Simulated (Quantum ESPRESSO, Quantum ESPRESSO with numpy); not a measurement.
# CO2 (invented, CdI2 type): deformation potentials from strained cells, part 3 of 3

Aim: how do the band edges of CO2 (invented, CdI2 type) move and split under small strains? The cell was relaxed beforehand at this level; its volume lies 15.8 % over that of the starting entry.

Quantum ESPRESSO 7.5; DFT PBEsol, scalar-relativistic, plane waves, GBRV ultrasoft pseudopotentials.

So far. Step 2 (Ground state): At this level the gap is 4.79 eV on the k-mesh of the self-consistent run, which can miss the band edges. Step 3 (Effective masses): The refined gap is 4.781 eV, 8 meV under the value on the ground-state mesh, which misses an extremum.

## 15. Strained cell: along z, -1 %

File bands.in:

```
&CONTROL
  verbosity = 'high'
  calculation   = 'bands'
  prefix        = 'x'
  outdir        = './tmp'
  pseudo_dir    = './pseudo'
/
&SYSTEM
  nbnd = 14
  ibrav       = 0
  nat         = 3
  ntyp        = 2
  ecutwfc     = 45.0
  ecutrho     = 270.0
  occupations = 'fixed'
/
&ELECTRONS
  diago_full_acc = .true.
  diago_thr_init = 1.0d-9
  conv_thr         = 1.0d-10
  mixing_beta      = 0.7
  electron_maxstep = 100
/
ATOMIC_SPECIES
 C      12.0110  C.upf
 O      15.9990  O.upf
CELL_PARAMETERS angstrom
     2.348070461    0.000000000    0.000000000
    -1.174035231    2.033488669    0.000000000
     0.000000000    0.000000000    5.052604739
ATOMIC_POSITIONS crystal
 C      0.000000000   0.000000000   0.000000000
 O      0.333333333   0.666666667   0.173265904
 O      0.666666667   0.333333333   0.826734096
K_POINTS crystal
 6
   0.500000000  0.500000000  0.000000000 1
   0.000000000  0.500000000  0.000000000 1
   0.500000000  0.000000000  0.000000000 1
  -0.186889130  0.186889130  0.111678561 1
   0.000000000 -0.186889130  0.111678561 1
  -0.186889130  0.000000000 -0.111678561 1
```

Run with:

```
> OMP_NUM_THREADS=1 mpirun -n 4 pw.x -nk 4 -in bands.in > bands.out
```

Log:

```text
[banner, memory and clock lines left out]
Program PWSCF v.7.5

     Atomic positions and unit cell read from directory:
     ./tmp/x.save/

     Message from routine setup:
     using ibrav=0 with symmetry is DISCOURAGED, use correct ibrav instead

     G-vector sticks info

     bravais-lattice index     =            0
     lattice parameter (alat)  =       4.4372  a.u.
     unit-cell volume          =     162.8039 (a.u.)^3
     number of atoms/cell      =            3
     number of atomic types    =            2
     number of electrons       =        16.00
[...]
k = 0.5000 0.2887 0.0000 (   832 PWs)   bands (ev):

   -14.9510 -13.1480  -6.4656  -4.2550  -0.7965   1.4906   4.1248   4.3630
     9.5788  13.0660  14.7634  16.3887  20.4941  22.7543

          k =-0.1869 0.1079 0.0519 (   827 PWs)   bands (ev):

   -18.9609 -13.6434  -1.8359  -0.8432   1.3051   2.2469   4.1014   4.7983
    11.0517  12.7094  13.0967  13.7813  17.4285  25.1303

     [... levels at further points cut ...]
          k =-0.1869-0.1079-0.0519 (   827 PWs)   bands (ev):

   -18.9609 -13.6434  -1.8359  -0.8432   1.3051   2.2469   4.1014   4.7983
    11.0517  12.7094  13.0967  13.7813  17.4285  25.1303

     XML data file, pseudopotentials, collected wavefunctions
```

Elapsed: 0.93 s, on 4 MPI ranks of Arm Neoverse V2, shared host; peak memory 0.16 GiB.

From the highest filled level of the list; bands 1 to 8 are filled. Levels at the listed points:

| k1 | k2 | k3 | band 6 (eV) | band 7 (eV) | band 8 (eV) | band 9 (eV) | band 10 (eV) | band 11 (eV) |
| --- | --- | --- | --- | --- | --- | --- | --- | --- |
| 0.5 | 0.5 | 0 | -3.308 | -0.6735 | -0.4353 | 4.781 | 8.268 | 9.965 |
| 0 | 0.5 | 0 | -3.308 | -0.6735 | -0.4353 | 4.781 | 8.268 | 9.965 |
| 0.5 | 0 | 0 | -3.308 | -0.6735 | -0.4353 | 4.781 | 8.268 | 9.965 |
| -0.1869 | 0.1869 | 0.1117 | -2.551 | -0.6969 | 0 | 6.253 | 7.911 | 8.298 |
| 0 | -0.1869 | 0.1117 | -2.551 | -0.6969 | 0 | 6.253 | 7.911 | 8.298 |
| -0.1869 | 0 | -0.1117 | -2.551 | -0.6969 | 0 | 6.253 | 7.911 | 8.298 |

## 16. Deformation potentials

Levels of different cells share no zero. Differences between bands need none; single edges are taken against the potential at the nuclei.

This step: DFT PBEsol, scalar-relativistic, plane waves, GBRV ultrasoft pseudopotentials (Quantum ESPRESSO with numpy post-processing).

Numbers from this step:

* modulus for uniform scaling (Voigt): 166.6 GPa
* conduction volume potential: -4.823 eV, from the electrostatic potential at the nuclei
* valence volume potential: -1.752 eV, from the electrostatic potential at the nuclei
* longitudinal constants: 415.8, 415.8, 6.4 GPa, along x, y and z of the run's Cartesian frame, ions relaxed
* effective acoustic potentials: 5.75, 1.86 eV, electrons and holes, as the scattering model takes them: the volume part, with a shear part where a uniaxial potential or b and d were obtained; below cubic symmetry the r.m.s. over the strain directions that were run, each counted once
* bulk modulus: 6.3 GPa
* volume deformation potential of the gap: -3.071 eV, dE_gap/dlnV

Central differences at +-0.01; hydro per unit volume strain; mean over a degenerate set; potential at the nuclei: smooth potential under a Gaussian of 0.2 Å, mean over atoms; neither reference gives absolute potentials. Deformation, by row:

| strain | band | point | kx (Å⁻¹) | ky (Å⁻¹) | kz (Å⁻¹) | dE/d(strain), from the electrostatic potential at the nuclei (eV) | the same from the deepest semicore band (eV) | lowest branch less the mean (eV) | highest branch less the mean (eV) |
| --- | --- | --- | --- | --- | --- | --- | --- | --- | --- |
| hydro | conduction | M | -1.338 | 0.772 | 0 | -4.823 | - | - | - |
| hydro | valence | (0,0.19,-0.11) | -0.5 | 0.289 | 0.137 | -1.752 | - | - | - |
| xx | conduction | M | -1.338 | 0.772 | 0 | -4.605 | - | - | - |
| xx | conduction | M | 0 | -1.545 | 0 | -12.49 | - | - | - |
| xx | valence | (0,0.19,-0.11) | -0.5 | 0.289 | 0.137 | -2.43 | - | - | - |
| xx | valence | (0,0.19,-0.11) | 0 | -0.577 | 0.137 | -2.999 | - | - | - |
| zz | conduction | M | -1.338 | 0.772 | 0 | 0.08 | - | - | - |
| zz | valence | (0,0.19,-0.11) | -0.5 | 0.289 | 0.137 | -0.023 | - | - | - |

One per cent more volume, by uniform scaling, moves the gap of 4.78 eV by -31 meV.

## 17. Summary of results

```
modulus for uniform scaling (Voigt)     : 166.6 GPa
conduction volume potential             : -4.823 eV, from the electrostatic potential at the nuclei
valence volume potential                : -1.752 eV, from the electrostatic potential at the nuclei
longitudinal constants                  : 415.8, 415.8, 6.4 GPa, along x, y and z of the run's Cartesian frame, ions relaxed
effective acoustic potentials           : 5.75, 1.86 eV, electrons and holes, as the scattering model takes them: the volume part, with a shear part where a uniaxial potential or b and d were obtained; below cubic symmetry the r.m.s. over the strain directions that were run, each counted once
bulk modulus                            : 6.3 GPa
volume deformation potential of the gap : -3.071 eV, dE_gap/dlnV
```

The gap changes by -3.07 eV per unit of uniform volume strain; no pressure coefficient is given, since the simple scheme used here fails for monoclinic and triclinic cells, for very soft cells and where levels near the edge can cross. Uniform shrinking of the cell opens the gap. Differences between bands need no reference. Shifts of a single edge depend on the reference, and the one used here is not absolute. The structure was built on a prototype and is not known to exist; its stability against other structures was not tested. A zone-centre mode is imaginary: this structure is unstable and would distort.

[Launcher and loader lines and one remark on files are left out of these logs.]

[Logs are printed without paths, hosts, clocks, repeated set-up lines and the standing remarks that a program may print on its own settings, such as how far it seeks lower states.]

[Hosts, paths, dates, database ids (printed as entryN), source tags and the programs' standing remarks are cut or masked in the printed files.]
